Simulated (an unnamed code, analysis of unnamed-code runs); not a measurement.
# Migration in MgB2C2 (Pnnm): Be_i hop between interstitial places, charge +2, part 3 of 5

Wanted: path and barrier of a jump of Be in MgB2C2 (Pnnm) at charge +2. The case: Be_i hop between interstitial places, in a cell of 60 host atoms with 1 Be put in.

unnamed code; plane-wave PAW DFT, PBEsol; nudged elastic band between two relaxed defect structures at fixed charge in a uniform background.

So far: Starting point; Relaxation of the start point, charge +2; Relaxation of the end point, charge +2.

### 4. Nudged elastic band, charge +2

5 movable images are laid between the ends on a pair-potential path, which keeps atoms from colliding in the first guess. Each image feels the true force across the path and a spring force along it. The highest image is set to climb to the top of the path.

This step: plane-wave PAW DFT, PBEsol; nudged elastic band between two relaxed defect structures at fixed charge in a uniform background.

Input file qp2.neb/input.yaml:

```yaml
crystal:
  lattice:
    - [4.61704896, 7.1710112, 0.0]
    - [-4.61704896, 7.1710112, 0.0]
    - [0.0, 0.0, 8.29768847]
  atoms:
    - { symbol: Mg, position: [-0.00406634, 0.49618203, 0.16682738] }
    - { symbol: Mg, position: [0.49879183, 0.00425364, 0.16718879] }
    - { symbol: Mg, position: [0.02926376, -0.02488475, -0.00497217] }
    - { symbol: Mg, position: [0.48833888, 0.51384842, -0.00234007] }
    - { symbol: B, position: [0.30833528, 0.42176443, 0.16699466] }
    - { symbol: B, position: [0.81613633, 0.91782733, 0.16692356] }
    - { symbol: B, position: [0.18644743, 0.08088852, 0.16706496] }
    - { symbol: B, position: [0.68812634, 0.58002099, 0.16709674] }
    - { symbol: B, position: [0.42071539, 0.8152643, 0.00068989] }
    - { symbol: B, position: [0.90909415, 0.30374549, -0.00314038] }
    - { symbol: B, position: [0.07845571, 0.68396453, 0.00012001] }
    - { symbol: B, position: [0.5797599, 0.19757303, -0.00421246] }
    - { symbol: C, position: [-0.02641152, 0.20457427, 0.16735708] }
    - { symbol: C, position: [0.49797593, 0.72556734, 0.16707558] }
    - { symbol: C, position: [0.51192399, 0.28795116, 0.16686742] }
    - { symbol: C, position: [1.00277632, 0.77267883, 0.1669084] }
    - { symbol: C, position: [0.21877578, 0.49141885, 0.00044477] }
    - { symbol: C, position: [0.72860031, 0.00960725, 0.00279688] }
    - { symbol: C, position: [0.27955113, 1.01023719, 0.00124694] }
    - { symbol: C, position: [0.77631679, 0.4985173, 0.00069224] }
    - { symbol: Mg, position: [-0.00102359, 0.49381425, 0.50101664] }
    - { symbol: Mg, position: [0.50060286, 0.00413483, 0.50214396] }
    - { symbol: Mg, position: [0.02871908, -0.02439539, 0.33857135] }
    - { symbol: Mg, position: [0.48867752, 0.51366843, 0.33657959] }
    - { symbol: B, position: [0.30702217, 0.41740867, 0.50173335] }
    - { symbol: B, position: [0.8142181, 0.92323222, 0.5007793] }
    - { symbol: B, position: [0.19067046, 0.08707516, 0.50138568] }
    - { symbol: B, position: [0.68997106, 0.58166356, 0.50092331] }
    - { symbol: B, position: [0.42056183, 0.8153243, 0.33355129] }
    - { symbol: B, position: [0.90911492, 0.30431128, 0.33736585] }
    - { symbol: B, position: [0.07835486, 0.6839112, 0.33368732] }
    - { symbol: B, position: [0.58004003, 0.19746681, 0.33793724] }
    - { symbol: C, position: [-0.0053019, 0.2171128, 0.50078743] }
    - { symbol: C, position: [0.49740049, 0.7252505, 0.50023979] }
    - { symbol: C, position: [0.50140558, 0.28353741, 0.50155988] }
    - { symbol: C, position: [1.00220225, 0.77657274, 0.50031209] }
    - { symbol: C, position: [0.21872834, 0.49118629, 0.3335016] }
    - { symbol: C, position: [0.72852182, 0.0091826, 0.3311895] }
    - { symbol: C, position: [0.27977453, 1.01038358, 0.33286626] }
    - { symbol: C, position: [0.77689432, 0.49942793, 0.33332789] }
    - { symbol: Mg, position: [-0.00083197, 0.4935302, 0.83291986] }
    - { symbol: Mg, position: [0.50052846, 0.00434653, 0.83183261] }
    - { symbol: Mg, position: [0.00470432, -0.00168961, 0.6667769] }
    - { symbol: Mg, position: [0.49658466, 0.50505422, 0.6669758] }
    - { symbol: B, position: [0.30703761, 0.41754699, 0.83230263] }
    - { symbol: B, position: [0.81429716, 0.92333959, 0.83291421] }
    - { symbol: B, position: [0.19070648, 0.08673768, 0.83242725] }
    - { symbol: B, position: [0.68982086, 0.58123385, 0.83336635] }
    - { symbol: B, position: [0.41994532, 0.81463009, 0.66715085] }
    - { symbol: B, position: [0.91574107, 0.30701709, 0.66704685] }
    - { symbol: B, position: [0.07868703, 0.68716999, 0.66686557] }
    - { symbol: B, position: [0.58232348, 0.19412136, 0.66696256] }
    - { symbol: C, position: [-0.00525455, 0.21686331, 0.83332187] }
    - { symbol: C, position: [0.4979005, 0.72572562, 0.83395191] }
    - { symbol: C, position: [0.50142612, 0.2837388, 0.8321967] }
    - { symbol: C, position: [1.00239392, 0.77679454, 0.83345598] }
    - { symbol: C, position: [0.21659508, 0.49422648, 0.66696402] }
    - { symbol: C, position: [0.72264216, 0.00073822, 0.66699845] }
    - { symbol: C, position: [0.28245637, 1.00954267, 0.6669312] }
    - { symbol: C, position: [0.77782192, 0.50145676, 0.66710605] }
    - { symbol: Be, position: [0.75985535, 0.17578417, 0.16549566] }
total_charge: 2
basis:
  ecutwfc: 420
  xc_grid: 2
hamiltonian:
  xc: pbesol
kpoints:
  mp_grid: { grid: [1, 1, 1], shift: [0.25, 0.25, 0.25] }
scf:
  occupations: { method: fixed }
  max_iter: 120
output:
  forces: true
neb:
  images: 5
  f_tol: 0.04
  climbing: true
  initial_path: idpp
  max_iterations: 45
  order_check: true
  final_atoms:
    - { symbol: Mg, position: [-0.00080739, 0.49338483, 0.16565805] }
    - { symbol: Mg, position: [0.50048612, 0.00422488, 0.16454522] }
[... 3 atom lines left out ...]
    - { symbol: B, position: [0.81426561, 0.92324573, 0.16562997] }
[... 6 atom lines left out ...]
    - { symbol: C, position: [-0.00532135, 0.21679446, 0.16605842] }
[... 1 atom line left out ...]
    - { symbol: C, position: [0.50140127, 0.28364845, 0.16489829] }
[... 7 atom lines left out ...]
    - { symbol: Mg, position: [0.02927632, -0.02503457, 0.32775979] }
[... 2 atom lines left out ...]
    - { symbol: B, position: [0.81607771, 0.91771999, 0.49964221] }
[... 3 atom lines left out ...]
    - { symbol: B, position: [0.90903282, 0.303676, 0.3295921] }
[... 1 atom line left out ...]
    - { symbol: B, position: [0.57969196, 0.1974582, 0.32847704] }
    - { symbol: C, position: [-0.02649234, 0.20450241, 0.50009868] }
[... 1 atom line left out ...]
    - { symbol: C, position: [0.51190699, 0.28783839, 0.49957494] }
[... 2 atom lines left out ...]
    - { symbol: C, position: [0.72854715, 0.00950851, 0.33550541] }
[... 1 atom line left out ...]
    - { symbol: C, position: [0.77629069, 0.49846092, 0.33343111] }
[... 20 atom lines left out ...]
    - { symbol: Be, position: [0.75979565, 0.17572648, 0.49799733] }
```

Run with:

```sh
> dft run input.yaml --threads 4 --pin off --max-ram 7536MiB --backend cpu --events-out ev --progress --plain --runs-dir out
```

Numbers of over 12 decimals in the logs are rounded to 6 here.

What it wrote:

```text
[...]
Warning: neb: disabling space-group detection — the band's intermediate images generally break the endpoint symmetry, so the full k-mesh is solved, and no spatial operation symmetrises the density, except that a semilocal band can use its path's symmetry [...]
[...]
parallel-image band execution: 4 concurrent image workers
NEB image 0
Crystal: 61 atoms, lattice volume = 549.455 Å³
Basis set: ecut = 420 eV, 10723 PW (Γ), exchange–correlation on 120×120×120 points (8 copies of the dense FFT grid, shifted against one another)
Bands: 205, of which v1, the nominal top of the filled ones, is band 144 counted from 1 (143 counted from 0)
Symmetry: 1 space group operations
k-points: 1
[...]
SCF iter   1: F=—  HF=-32645.570812 eV  |F-HF|=—  |Δ(HF+E_count)|=         —  Δρ=1.40e-2  dr2=1.23e0  ethr=1.77e-3  ⟨swp⟩=5.0  Hψ=683  notcnv=0  defer=56
[...]
SCF iter   8: F=-32645.061738 eV  HF=-32645.061738 eV  |F-HF|=2.54e-8  |Δ(HF+E_count)|=   2.92e-8  Δρ=3.85e-6  dr2=7.37e-8  ethr=3.47e-11  ⟨swp⟩=3.0  Hψ=731  notcnv=0
SCF 1 converged in 8 iterations: F = -32645.061738 eV  dr2 = 7.37e-8
[...]
NSCF: frozen V_eff on 1 k-points
NEB image 6
SCF iter   1: F=—  HF=-32645.568200 eV  |F-HF|=—  |Δ(HF+E_count)|=         —  Δρ=1.40e-2  dr2=1.23e0  ethr=1.77e-3  ⟨swp⟩=5.0  Hψ=637  notcnv=0  defer=56
[...]
SCF iter   8: F=-32645.061745 eV  HF=-32645.061745 eV  |F-HF|=2.50e-8  |Δ(HF+E_count)|=   3.24e-8  Δρ=3.83e-6  dr2=7.34e-8  ethr=3.47e-11  ⟨swp⟩=3.0  Hψ=731  notcnv=0
SCF 2 converged in 8 iterations: F = -32645.061745 eV  dr2 = 7.34e-8
[...]
NEB end point (image 0): max|allowed force component| = 6.084e-3 eV/Å (the criterion of neb.relax_end_points is 1.000e-2)
NEB end point (image 6): max|allowed force component| = 2.173e-3 eV/Å (the criterion of neb.relax_end_points is 1.000e-2)
NEB image 1
SCF iter   1: F=—  HF=-32645.028719 eV  |F-HF|=—  |Δ(HF+E_count)|=         —  Δρ=1.41e-2  dr2=1.26e0  ethr=1.77e-3  ⟨swp⟩=4.0  Hψ=683  notcnv=0  defer=55
[...]
SCF iter   8: F=-32644.513197 eV  HF=-32644.513197 eV  |F-HF|=1.55e-9  |Δ(HF+E_count)|=   3.38e-7  Δρ=3.17e-6  dr2=7.36e-8  ethr=3.47e-11  ⟨swp⟩=3.0  Hψ=730  notcnv=0
SCF 3 converged in 8 iterations: F = -32644.513197 eV  dr2 = 7.36e-8
NEB image 2
SCF iter   1: F=—  HF=-32644.094954 eV  |F-HF|=—  |Δ(HF+E_count)|=         —  Δρ=1.42e-2  dr2=1.32e0  ethr=1.77e-3  ⟨swp⟩=4.0  Hψ=683  notcnv=0  defer=56
[...]
SCF iter   8: F=-32643.567662 eV  HF=-32643.567662 eV  |F-HF|=1.16e-8  |Δ(HF+E_count)|=   2.81e-7  Δρ=3.29e-6  dr2=8.18e-8  ethr=3.47e-11  ⟨swp⟩=3.0  Hψ=730  notcnv=0
SCF 4 converged in 8 iterations: F = -32643.567662 eV  dr2 = 8.18e-8
NEB image 3
SCF iter   1: F=—  HF=-32643.630854 eV  |F-HF|=—  |Δ(HF+E_count)|=         —  Δρ=1.42e-2  dr2=1.33e0  ethr=1.77e-3  ⟨swp⟩=4.0  Hψ=677  notcnv=0  defer=57
[...]
SCF iter   8: F=-32643.103508 eV  HF=-32643.103508 eV  |F-HF|=1.14e-8  |Δ(HF+E_count)|=   2.79e-7  Δρ=3.34e-6  dr2=8.25e-8  ethr=3.47e-11  ⟨swp⟩=3.0  Hψ=731  notcnv=0
SCF 5 converged in 8 iterations: F = -32643.103508 eV  dr2 = 8.25e-8
NEB image 4
SCF iter   1: F=—  HF=-32644.092320 eV  |F-HF|=—  |Δ(HF+E_count)|=         —  Δρ=1.42e-2  dr2=1.31e0  ethr=1.77e-3  ⟨swp⟩=4.0  Hψ=680  notcnv=0  defer=56
[...]
SCF iter   8: F=-32643.568166 eV  HF=-32643.568166 eV  |F-HF|=1.41e-8  |Δ(HF+E_count)|=   3.19e-7  Δρ=3.34e-6  dr2=8.47e-8  ethr=3.47e-11  ⟨swp⟩=3.0  Hψ=730  notcnv=0
SCF 6 converged in 8 iterations: F = -32643.568166 eV  dr2 = 8.47e-8
NEB image 5
SCF iter   1: F=—  HF=-32645.032327 eV  |F-HF|=—  |Δ(HF+E_count)|=         —  Δρ=1.41e-2  dr2=1.25e0  ethr=1.77e-3  ⟨swp⟩=6.0  Hψ=683  notcnv=0  defer=56
[...]
SCF iter   8: F=-32644.521435 eV  HF=-32644.521435 eV  |F-HF|=9.98e-9  |Δ(HF+E_count)|=   2.20e-7  Δρ=2.90e-6  dr2=5.84e-8  ethr=3.47e-11  ⟨swp⟩=3.0  Hψ=730  notcnv=0
SCF 7 converged in 8 iterations: F = -32644.521435 eV  dr2 = 5.84e-8
NEB iter   1: max|band force component| = 1.636e0 eV/Å  barrier→ = 1.9582 eV  barrier← = 1.9582 eV  Δτ_max = 0.1157 Å  (56 SCF iters)
NEB image 1
[...]
iter 1 solved again at ethr=4.18e-5 eV; its pass at ethr=3.10e-3 eV (dr2=1.20e-1 eV) is discarded
[...]
SCF iter   7: F=-32644.707271 eV  HF=-32644.707271 eV  |F-HF|=3.78e-8  |Δ(HF+E_count)|=   1.26e-7  Δρ=2.75e-6  dr2=7.28e-8  ethr=3.47e-11  ⟨swp⟩=4.0  Hψ=627  notcnv=0
SCF 8 converged in 7 iterations: F = -32644.707271 eV  dr2 = 7.28e-8
NEB image 2
[...]
SCF iter   8: F=-32643.986397 eV  HF=-32643.986397 eV  |F-HF|=1.15e-9  |Δ(HF+E_count)|=   1.58e-9  Δρ=1.13e-6  dr2=9.91e-9  ethr=3.47e-11  ⟨swp⟩=4.0  Hψ=538  notcnv=0
SCF 9 converged in 8 iterations: F = -32643.986397 eV  dr2 = 9.91e-9
NEB image 3
[...]
SCF iter   8: F=-32643.555384 eV  HF=-32643.555384 eV  |F-HF|=3.93e-10  |Δ(HF+E_count)|=   1.57e-9  Δρ=1.08e-6  dr2=8.64e-9  ethr=3.47e-11  ⟨swp⟩=4.0  Hψ=496  notcnv=0
SCF 10 converged in 8 iterations: F = -32643.555384 eV  dr2 = 8.64e-9
NEB image 4
[...]
SCF iter   8: F=-32643.977950 eV  HF=-32643.977950 eV  |F-HF|=6.37e-10  |Δ(HF+E_count)|=   1.38e-9  Δρ=1.13e-6  dr2=9.75e-9  ethr=3.47e-11  ⟨swp⟩=4.0  Hψ=494  notcnv=0
SCF 11 converged in 8 iterations: F = -32643.977950 eV  dr2 = 9.75e-9
NEB image 5
[...]
SCF iter   7: F=-32644.715850 eV  HF=-32644.715850 eV  |F-HF|=3.85e-8  |Δ(HF+E_count)|=   1.24e-7  Δρ=2.73e-6  dr2=7.32e-8  ethr=3.47e-11  ⟨swp⟩=4.0  Hψ=627  notcnv=0
SCF 12 converged in 7 iterations: F = -32644.715850 eV  dr2 = 7.32e-8
NEB iter   2: max|band force component| = 6.534e-1 eV/Å  barrier→ = 1.5064 eV  barrier← = 1.5064 eV  Δτ_max = 0.1667 Å  (38 SCF iters)
NEB image 1
[...]
SCF iter   8: F=-32644.788176 eV  HF=-32644.788176 eV  |F-HF|=1.60e-9  |Δ(HF+E_count)|=   8.30e-9  Δρ=1.20e-6  dr2=1.14e-8  ethr=3.47e-11  ⟨swp⟩=4.0  Hψ=522  notcnv=0
SCF 13 converged in 8 iterations: F = -32644.788176 eV  dr2 = 1.14e-8
NEB image 2
[...]
SCF iter   8: F=-32644.183788 eV  HF=-32644.183788 eV  |F-HF|=3.58e-9  |Δ(HF+E_count)|=   8.33e-9  Δρ=1.79e-6  dr2=2.51e-8  ethr=3.47e-11  ⟨swp⟩=4.0  Hψ=622  notcnv=0
SCF 14 converged in 8 iterations: F = -32644.183788 eV  dr2 = 2.51e-8
NEB image 3
[...]
SCF iter   8: F=-32643.728602 eV  HF=-32643.728602 eV  |F-HF|=5.85e-9  |Δ(HF+E_count)|=   2.94e-9  Δρ=1.82e-6  dr2=2.43e-8  ethr=3.47e-11  ⟨swp⟩=4.0  Hψ=629  notcnv=0
[...]
NEB point between images 3 and 4
[...]
SCF iter   7: F=-32643.858182 eV  HF=-32643.858182 eV  |F-HF|=3.03e-8  |Δ(HF+E_count)|=   4.81e-8  Δρ=2.48e-6  dr2=4.62e-8  ethr=3.47e-11  ⟨swp⟩=4.0  Hψ=625  notcnv=0
SCF 85 converged in 7 iterations: F = -32643.858182 eV  dr2 = 4.62e-8
NEB point between images 3 and 4
[...]
SCF iter   8: F=-32644.126747 eV  HF=-32644.126747 eV  |F-HF|=1.07e-9  |Δ(HF+E_count)|=   5.29e-8  Δρ=1.69e-6  dr2=1.96e-8  ethr=3.47e-11  ⟨swp⟩=4.0  Hψ=569  notcnv=0
SCF 86 converged in 8 iterations: F = -32644.126747 eV  dr2 = 1.96e-8
NEB point between images 4 and 5
[...]
SCF iter   7: F=-32644.440713 eV  HF=-32644.440713 eV  |F-HF|=9.40e-9  |Δ(HF+E_count)|=   1.22e-7  Δρ=1.81e-6  dr2=2.84e-8  ethr=3.47e-11  ⟨swp⟩=4.0  Hψ=627  notcnv=0
SCF 87 converged in 7 iterations: F = -32644.440713 eV  dr2 = 2.84e-8
NEB point between images 4 and 5
[...]
SCF iter   8: F=-32644.702470 eV  HF=-32644.702470 eV  |F-HF|=3.46e-10  |Δ(HF+E_count)|=   2.66e-8  Δρ=1.71e-6  dr2=2.31e-8  ethr=3.47e-11  ⟨swp⟩=4.0  Hψ=625  notcnv=0
SCF 88 converged in 8 iterations: F = -32644.702470 eV  dr2 = 2.31e-8
NEB iter  11: max|band force component| = 2.903e-2 eV/Å  barrier→ = 1.2409 eV  barrier← = 1.2409 eV  CI = image 3  CI's point: of a kind that is not told: the force calls were inconclusive, a negative curvature could not be distinguished from the path's own, the only one lies far off the path, or fixed occupations may fill a level only in part  Δτ_max = 0.0000 Å  (294 SCF iters)
SCF converged after 6 iterations
Free energy (F): -32643.820884 eV
[...]
Internal energy: -32643.820884 eV  (E = F + TS)
E sigma→0 (E₀):  -32643.820884 eV
Fermi energy:    8.014056 eV
[...]
--- Forces (eV/Å), atoms counted from 1 ---
  atom   1  Mg     0.00059015     0.00307735    -0.00231804
  atom   2  Mg    -0.00111911    -0.00011049    -0.00315911
  [... 10 atoms left out ...]
  atom  13  C      0.00318890    -0.01006593    -0.00005200
  [... 1 atom left out ...]
  atom  15  C      0.00038896     0.01022025    -0.00115293
  [... 7 atoms left out ...]
  atom  23  Mg     0.01029151    -0.00399544    -0.00005157
  [... 2 atoms left out ...]
  atom  26  B      0.00797291     0.00370169    -0.00202938
  [... 3 atoms left out ...]
  atom  30  B     -0.00750811    -0.00959414     0.00219159
  [... 1 atom left out ...]
  atom  32  B      0.00284489     0.01757067    -0.00116798
  atom  33  C      0.00239316    -0.00815847    -0.00142968
  [... 1 atom left out ...]
  atom  35  C     -0.00054832     0.01130724     0.00219036
  [... 2 atoms left out ...]
  atom  38  C      0.00356057    -0.00916260     0.00046119
  [... 22 atoms left out ...]
  atom  61  Be    -0.00729128    -0.00616744    -0.00066742
  max |Σ_I F_I| component: 2.04e-5 eV/Å
--- Band table (eV) ---
  [... further k-points left out ...]
this run last wrote the band of iteration 11 to <dir>; this run last wrote the band within `neb.f_tol` of iteration 10 to <dir>
--- NEB band (7 images, 11 band iterations, 635 SCF iterations) ---
  forward barrier  = 1.240854 eV
  backward barrier = 1.240861 eV
  climbing image's point = of a kind that is not told: the force calls were inconclusive, a negative curvature could not be distinguished from the path's own, the only one lies far off the path, or fixed occupations may fill a level only in part (lowest [...]
  energies are F+E_penalty+E_count in eV, relative to image 0
  image     s (Å)  Δ vs image 0  max|band force component| (eV/Å)
      0    0.0000      0.000000                                 —
      1    0.6455      0.261707                          1.365e-2
      2    1.2910      0.744806                          2.903e-2
  *   3    1.9360      1.240854                          1.774e-2
      4    2.5666      0.761662                          2.898e-2
      5    3.1969      0.244624                          1.533e-2
      6    3.8273     -0.000007                                 —
  climbing-image geometry (image 3):
  cell:  # Å, volume = 549.4548 Å³
    - [4.61704896, 7.1710112, 0.0]
    - [-4.61704896, 7.1710112, 0.0]
    - [0.0, 0.0, 8.29768847]
  atoms:
    - { symbol: Mg, position: [-0.010070, 0.504799, 0.163095] }
    - { symbol: Mg, position: [0.509886, -0.006004, 0.163261] }
    - { symbol: Mg, position: [0.012798, -0.006142, -0.002186] }
    - { symbol: Mg, position: [0.487702, 0.504263, -0.001958] }
    - { symbol: B, position: [0.295987, 0.420609, 0.165292] }
    - { symbol: B, position: [0.813651, 0.934092, 0.165629] }
    - { symbol: B, position: [0.204140, 0.077576, 0.165230] }
    - { symbol: B, position: [0.686476, 0.563958, 0.165700] }
    - { symbol: B, position: [0.425385, 0.806520, -0.000583] }
    - { symbol: B, position: [0.923834, 0.301612, -0.000847] }
    - { symbol: B, position: [0.074919, 0.692043, -0.000959] }
    - { symbol: B, position: [0.576460, 0.196722, -0.000571] }
    - { symbol: C, position: [0.008319, 0.212861, 0.166088] }
    - { symbol: C, position: [0.500492, 0.715575, 0.166125] }
    - { symbol: C, position: [0.491954, 0.286104, 0.166104] }
    - { symbol: C, position: [1.000396, 0.783476, 0.165998] }
    - { symbol: C, position: [0.209821, 0.497264, -0.000769] }
    - { symbol: C, position: [0.720579, 0.006044, 0.000512] }
    - { symbol: C, position: [0.290195, 1.001116, -0.000780] }
    - { symbol: C, position: [0.779465, 0.492214, 0.000579] }
    - { symbol: Mg, position: [-0.010044, 0.504499, 0.503417] }
    - { symbol: Mg, position: [0.509947, -0.006349, 0.503544] }
    - { symbol: Mg, position: [0.042183, -0.028110, 0.333268] }
    - { symbol: Mg, position: [0.457976, 0.526176, 0.333396] }
    - { symbol: B, position: [0.295786, 0.420641, 0.501447] }
    - { symbol: B, position: [0.813442, 0.934309, 0.500958] }
    - { symbol: B, position: [0.203948, 0.077612, 0.501355] }
    - { symbol: B, position: [0.686268, 0.564176, 0.501021] }
    - { symbol: B, position: [0.428895, 0.807538, 0.333409] }
    - { symbol: B, position: [0.942080, 0.299227, 0.333383] }
    - { symbol: B, position: [0.071097, 0.690720, 0.333250] }
    - { symbol: B, position: [0.557999, 0.199166, 0.333284] }
    - { symbol: C, position: [0.007945, 0.212152, 0.500546] }
    - { symbol: C, position: [0.499524, 0.714761, 0.500638] }
    - { symbol: C, position: [0.491554, 0.285375, 0.500592] }
    - { symbol: C, position: [0.999438, 0.782671, 0.500550] }
    - { symbol: C, position: [0.205392, 0.494865, 0.333337] }
    - { symbol: C, position: [0.730327, 0.025385, 0.333105] }
    - { symbol: C, position: [0.294610, 1.003398, 0.333323] }
    - { symbol: C, position: [0.769747, 0.473017, 0.333543] }
    - { symbol: Mg, position: [-0.005381, 0.499220, 0.833358] }
    - { symbol: Mg, position: [0.505602, -0.001370, 0.833302] }
    - { symbol: Mg, position: [0.012367, -0.006036, 0.668652] }
    - { symbol: Mg, position: [0.487258, 0.504367, 0.668811] }
    - { symbol: B, position: [0.300805, 0.419032, 0.833390] }
    - { symbol: B, position: [0.809428, 0.926167, 0.833246] }
    - { symbol: B, position: [0.199153, 0.079163, 0.833273] }
    - { symbol: B, position: [0.690549, 0.572114, 0.833410] }
    - { symbol: B, position: [0.425079, 0.806255, 0.667581] }
    - { symbol: B, position: [0.923527, 0.301608, 0.667212] }
    - { symbol: B, position: [0.074593, 0.691771, 0.667279] }
    - { symbol: B, position: [0.576133, 0.196702, 0.667524] }
    - { symbol: C, position: [0.003695, 0.213903, 0.833314] }
    - { symbol: C, position: [0.499904, 0.714951, 0.833463] }
    - { symbol: C, position: [0.496287, 0.284388, 0.833345] }
    - { symbol: C, position: [1.000079, 0.783367, 0.833194] }
    - { symbol: C, position: [0.209774, 0.497159, 0.667456] }
    - { symbol: C, position: [0.720487, 0.006087, 0.666072] }
    - { symbol: C, position: [0.290165, 1.001022, 0.667415] }
    - { symbol: C, position: [0.779367, 0.492256, 0.666148] }
    - { symbol: Be, position: [0.750452, 0.248774, 0.333275] }
```

It took 15 min on 4 threads of Arm Neoverse N1, shared host; peak memory 2.8 GiB; 45 min of CPU time.

Images along the path:

| image | path (Å) | energy (eV) | Be61: x, y, z (Å) |
| --- | --- | --- | --- |
| 0 | 0.000 | 0.0000 | 2.697, 6.709, 1.373 |
| 1 | 0.646 | 0.2617 | 2.481, 6.977, 1.668 |
| 2 | 1.291 | 0.7448 | 2.300, 7.171, 2.155 |
| 3 | 1.936 | 1.2409 | 2.316, 7.165, 2.765 |
| 4 | 2.567 | 0.7617 | 2.343, 7.158, 3.363 |
| 5 | 3.197 | 0.2446 | 2.513, 6.959, 3.839 |
| 6 | 3.827 | 0.0000 | 2.697, 6.709, 4.132 |

This step gave:

```
free energy      : -32643.8209 eV
barrier forward  : 1.241 eV
barrier backward : 1.241 eV
end less start   : -6.99e-6 eV
hop length       : 2.759 Å
```

Track of the atom that was set to move:

| image | x (Å) | y (Å) | z (Å) | nearest neighbour | distance (Å) |
| --- | --- | --- | --- | --- | --- |
| 0 | 2.697 | 6.709 | 1.373 | C | 1.927 |
| 1 | 2.481 | 6.977 | 1.668 | C | 1.954 |
| 2 | 2.3 | 7.171 | 2.155 | B | 1.914 |
| 3 | 2.316 | 7.165 | 2.765 | B | 1.854 |
| 4 | 2.343 | 7.158 | 3.363 | B | 1.909 |
| 5 | 2.513 | 6.959 | 3.839 | C | 1.953 |
| 6 | 2.697 | 6.709 | 4.132 | C | 1.926 |

The band met its tolerance of 0.04 eV/Å after 11 iterations, with image 3 on top (the start counts as 0). Be61, which moves farthest between the ends, has 4 C at 1.93 to 2.07 Å and 3 B at 2.03 Å nearest at the start and 2 B at 1.85 Å and 2 C at 1.98 Å at the top.

[end of part 3 of 5]

[Logs are printed without paths, hosts, clocks, repeated set-up lines and the standing remarks that a program may print on its own settings, such as how far it seeks lower states.]

[Hosts, paths, dates, database ids (printed as entryN), source tags and the programs' standing remarks are cut or masked in the printed files.]
